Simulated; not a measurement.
# (ZnO)1(SiC)3 [0001] superlattice, started as wurtzite: phonon inputs changed, part 2 of 2

Aim: a phonon run on (ZnO)1(SiC)3 [0001] superlattice, started as wurtzite at the usual settings, then tests of other inputs against it.

DFT PBEsol, scalar-relativistic, plane waves, PAW.

So far. Step 2 (Modes at Γ): Before it was imposed, the acoustic sum rule was missed by 8.4e-5 eV/Å². Small misses are needed for a sound result but don't prove that mesh and cutoff are converged. The lowest optical mode is real, 80.3 cm⁻¹.

The structure was built from a prototype and need not be the compound's stable phase.

**4. Test: symmetry off**

The change under test: symmetry off. The result should not change, only the cost.

input.yaml reads:

```yaml
crystal:
  lattice:
    - [3.1360746989, 0.0, 0.0]
    - [-1.5680373494, 2.7159203574, 0.0]
    - [0.0, 0.0, 10.5585805582]
  atoms:
    - { symbol: C, position: [0.6666666667, 0.3333333333, 0.4407251487] }
    - { symbol: C, position: [0.3333333333, 0.6666666667, 0.6804485847] }
    - { symbol: C, position: [0.6666666667, 0.3333333333, 0.9189847723] }
    - { symbol: O, position: [0.3333333333, 0.6666666667, 0.2180123205] }
    - { symbol: Si, position: [0.6666666667, 0.3333333333, 0.2654798] }
    - { symbol: Si, position: [0.3333333333, 0.6666666667, 0.5040276791] }
    - { symbol: Si, position: [0.6666666667, 0.3333333333, 0.7437278325] }
    - { symbol: Zn, position: [0.3333333333, 0.6666666667, -0.0214061376] }
  symmetry: { detect: false }
kpoints:
  mp_grid: { grid: [15, 15, 4] }
hamiltonian:
  xc: pbesol
scf:
  occupations: { method: methfessel_paxton, width: 0.2 }
output:
  eigenvalues: true
phonons:
  method: dfpt
```

On the command line:

```sh
$ dft run input.yaml --threads 8 --pin off --max-ram 14336MiB --backend cpu --events-out ev --progress --plain --runs-dir out
```

Numbers of over 12 decimals in the logs are rounded to 6 here.

Log:

```text
Engine: dft, aarch64-unknown-linux-gnu
Pseudopotentials: kind: paw
Pseudopotential: C, paw, valence charge 4, recommended cutoff 420 eV (normal), C.paw
Pseudopotential: O, paw, valence charge 6, recommended cutoff 420 eV (normal), O.paw
Pseudopotential: Si, paw, valence charge 4, recommended cutoff 420 eV (normal), Si.paw
Pseudopotential: Zn, paw, valence charge 12, recommended cutoff 420 eV (normal), Zn.paw
Functional definition: PBEsol
  exchange = pbesol_x
  correlation = pbesol_c
Crystal: 8 atoms, lattice volume = 89.931 Å³
Basis set: ecut = 420 eV, 1739 PW (Γ), exchange–correlation on 48×48×144 points (8 copies of the dense FFT grid, shifted against one another)
Bands: 29, of which v1, the nominal top of the filled ones, is band 21 counted from 1 (20 counted from 0)
Symmetry: 1 space group operations
k-points: 451 of 900 (time reversal used)
Non-local potential: C, projectors of the file, l = 0: 2, l = 1: 2, l = 2: 1
Non-local potential: O, projectors of the file, l = 0: 2, l = 1: 2, l = 2: 1
Non-local potential: Si, projectors of the file, l = 0: 2, l = 1: 2, l = 2: 2
Non-local potential: Zn, projectors of the file, l = 0: 2, l = 1: 2, l = 2: 3, l = 3: 1
PAW form: soft (Blöchl's): semilocal exchange-correlation on the pseudo side does not see the compensation charge
PAW frozen core: C, regenerated for the run's functional, and the local potential with it (the file was generated under x = pbe(κ = 0.804, μ = 0.219515), c = pbe(β = 0.066725))
PAW frozen core: O, regenerated for the run's functional, and the local potential with it (the file was generated under x = pbe(κ = 0.804, μ = 0.219515), c = pbe(β = 0.066725))
PAW frozen core: Si, regenerated for the run's functional, and the local potential with it (the file was generated under x = pbe(κ = 0.804, μ = 0.219515), c = pbe(β = 0.066725))
PAW frozen core: Zn, regenerated for the run's functional, and the local potential with it (the file was generated under x = pbe(κ = 0.804, μ = 0.219515), c = pbe(β = 0.066725))
PAW one-centre angular grid: C, 110 points (default); XC on 64 Gauss nodes
PAW one-centre angular grid: O, 110 points (default); XC on 64 Gauss nodes
PAW one-centre angular grid: Si, 110 points (default); XC on 64 Gauss nodes
PAW one-centre angular grid: Zn, 590 points (default); XC on 64 Gauss nodes
Initial density: superposition of atomic densities (neutral atoms: chi_scale 0, normalization atom), corrected by the library's trained network
Initial wavefunctions: pseudopotential atomic-orbital guess
Functional: x = pbesol(κ = 0.804, μ = 0.123457), c = pbesol(β = 0.046)
SCF iter   1: F=—  HF=-6444.254610 eV  |F-HF|=—  |Δ(HF+E_count)|=         —  Δρ=1.45e-2  dr2=5.36e-1  ethr=1.77e-3  ⟨swp⟩=6.0  Hψ=66121  notcnv=0
preconditioner: auto → Kerker (q_TF=auto, 2.403 Å⁻¹)  [metal: Δε(μ)=0.018 eV  Ē_g=11.400 eV  σ=0.200 eV  W_gap=0.08  n_scr=26 (ndim 8)  ℏωp=25.4 eV  f_vac=0.000  D(μ)=2.03/eV (n_scr^D=6)]
SCF iter   2: F=—  HF=-6444.204925 eV  |F-HF|=—  |Δ(HF+E_count)|=   4.97e-2  S|Δr|=    0.00e0  Δρ=6.03e-3  dr2=1.72e-1  ethr=1.28e-3  ⟨swp⟩=1.0  Hψ=16687  notcnv=0
SCF iter   3: F=—  HF=-6444.189804 eV  |F-HF|=—  |Δ(HF+E_count)|=   1.51e-2  S|Δr|=    0.00e0  Δρ=3.48e-3  dr2=4.40e-2  ethr=4.09e-4  ⟨swp⟩=2.2  Hψ=19073  notcnv=0
SCF iter   4: F=—  HF=-6444.184904 eV  |F-HF|=—  |Δ(HF+E_count)|=   4.90e-3  S|Δr|=    0.00e0  Δρ=1.48e-3  dr2=1.40e-2  ethr=1.05e-4  ⟨swp⟩=2.0  Hψ=16436  notcnv=0
SCF iter   5: F=—  HF=-6444.182786 eV  |F-HF|=—  |Δ(HF+E_count)|=   2.12e-3  S|Δr|=    0.00e0  Δρ=5.48e-4  dr2=2.69e-3  ethr=3.34e-5  ⟨swp⟩=1.1  Hψ=14434  notcnv=0  defer=1
SCF iter   6: F=—  HF=-6444.182314 eV  |F-HF|=—  |Δ(HF+E_count)|=   4.72e-4  S|Δr|=    0.00e0  Δρ=2.31e-4  dr2=3.52e-4  ethr=6.41e-6  ⟨swp⟩=1.9  Hψ=13367  notcnv=0  defer=1
SCF iter   7: F=—  HF=-6444.182272 eV  |F-HF|=—  |Δ(HF+E_count)|=   4.16e-5  S|Δr|=    0.00e0  Δρ=8.26e-5  dr2=5.03e-5  ethr=8.39e-7  ⟨swp⟩=2.1  Hψ=13776  notcnv=0  defer=1
SCF iter   8: F=—  HF=-6444.182267 eV  |F-HF|=—  |Δ(HF+E_count)|=   5.15e-6  S|Δr|=    0.00e0  Δρ=4.38e-5  dr2=1.21e-5  ethr=1.20e-7  ⟨swp⟩=1.8  Hψ=14400  notcnv=0  defer=1
SCF iter   9: F=—  HF=-6444.182267 eV  |F-HF|=—  |Δ(HF+E_count)|=   6.57e-7  S|Δr|=    0.00e0  Δρ=1.93e-5  dr2=3.27e-6  ethr=2.87e-8  ⟨swp⟩=1.2  Hψ=12151  notcnv=0  defer=1
SCF iter  10: F=—  HF=-6444.182265 eV  |F-HF|=—  |Δ(HF+E_count)|=   1.19e-6  S|Δr|=    0.00e0  Δρ=8.62e-6  dr2=2.94e-7  ethr=7.78e-9  ⟨swp⟩=1.9  Hψ=16175  notcnv=0  defer=1
SCF iter  11: F=—  HF=-6444.182265 eV  |F-HF|=—  |Δ(HF+E_count)|=   3.26e-8  S|Δr|=    0.00e0  Δρ=7.31e-6  dr2=5.42e-8  ethr=6.99e-10  ⟨swp⟩=2.0  Hψ=18085  notcnv=0  defer=1
SCF iter  12: F=—  HF=-6444.182265 eV  |F-HF|=—  |Δ(HF+E_count)|=   4.15e-9  S|Δr|=    0.00e0  Δρ=7.87e-6  dr2=4.86e-8  ethr=1.29e-10  ⟨swp⟩=2.0  Hψ=20107  notcnv=0  defer=1
SCF iter  13: F=—  HF=-6444.182265 eV  |F-HF|=—  |Δ(HF+E_count)|=   1.62e-8  S|Δr|=    0.00e0  Δρ=9.67e-7  dr2=1.12e-9  ethr=1.16e-10  ⟨swp⟩=2.0  Hψ=18032  notcnv=0  defer=1
SCF iter  14: F=—  HF=-6444.182265 eV  |F-HF|=—  |Δ(HF+E_count)|=  4.66e-10  S|Δr|=    0.00e0  Δρ=2.68e-7  dr2=2.60e-10  ethr=2.66e-12  ⟨swp⟩=2.1  Hψ=19740  notcnv=0  defer=1
SCF iter  15: F=—  HF=-6444.182265 eV  |F-HF|=—  |Δ(HF+E_count)|=  9.09e-12  S|Δr|=    0.00e0  Δρ=1.05e-7  dr2=6.91e-11  ethr=1.00e-12  ⟨swp⟩=1.0  Hψ=12077  notcnv=0  defer=1
SCF iter  16: F=-6444.182265 eV  HF=-6444.182265 eV  |F-HF|=3.64e-12  |Δ(HF+E_count)|=  5.46e-12  S|Δr|=    0.00e0  Δρ=2.80e-8  dr2=1.90e-12  ethr=1.00e-12  ⟨swp⟩=10.6  Hψ=71574  notcnv=0
SCF 1 converged in 16 iterations: F = -6444.182265 eV  dr2 = 1.90e-12
[...]
DFPT response loops at Γ: preconditioner auto → Kerker (q_TF=auto, 2.403 Å⁻¹) (partly filled bands, converged f_vac=0.000); β = 1.00, the filter's whole step (`scf.mixing.beta` (0.50) is not read by the response loops under this deck's `scf.mixing.preconditioner`; to damp them name `kerker` or `kerker_dos`, under which they read `scf.mixing.beta`, and type it under 1.00, their step now; both keys bind the ground state too); Broyden in place of MSR1
```

Elapsed: 4.9 min, on 8 threads of Arm Neoverse V2, shared host; peak memory 4.3 GiB.

The run was cut off at the time limit after its SCF cycle had converged; no result of it is taken.

The program's message: “Warning: RAYON_”

**5. Summary of results**

| Item | Value |
| --- | --- |
| highest optical mode at the zone centre (no LO-TO term), base | 867 cm⁻¹ |
| lowest optical zone-centre mode, base | 80.3 cm⁻¹ |

**Reading.** With a larger cell the run was stopped at its time limit after 240 s, which says nothing on the setting. With symmetry off the run was stopped at its time limit after 294 s, which says nothing on the setting. With no gap, or one that is small against the smearing, the frequencies hang on the k mesh and the smearing, most of all near Kohn anomalies. The starting cell was built on a prototype and not taken from a measurement, so the phase need not exist. These are harmonic frequencies at zero temperature: anharmonic shifts, linewidths and thermal expansion are left out.

[Logs are printed without paths, hosts, clocks, repeated set-up lines and the standing remarks that a program may print on its own settings, such as how far it seeks lower states.]

[Hosts, paths, dates, database ids (printed as entryN), source tags and the programs' standing remarks are cut or masked in the printed files.]
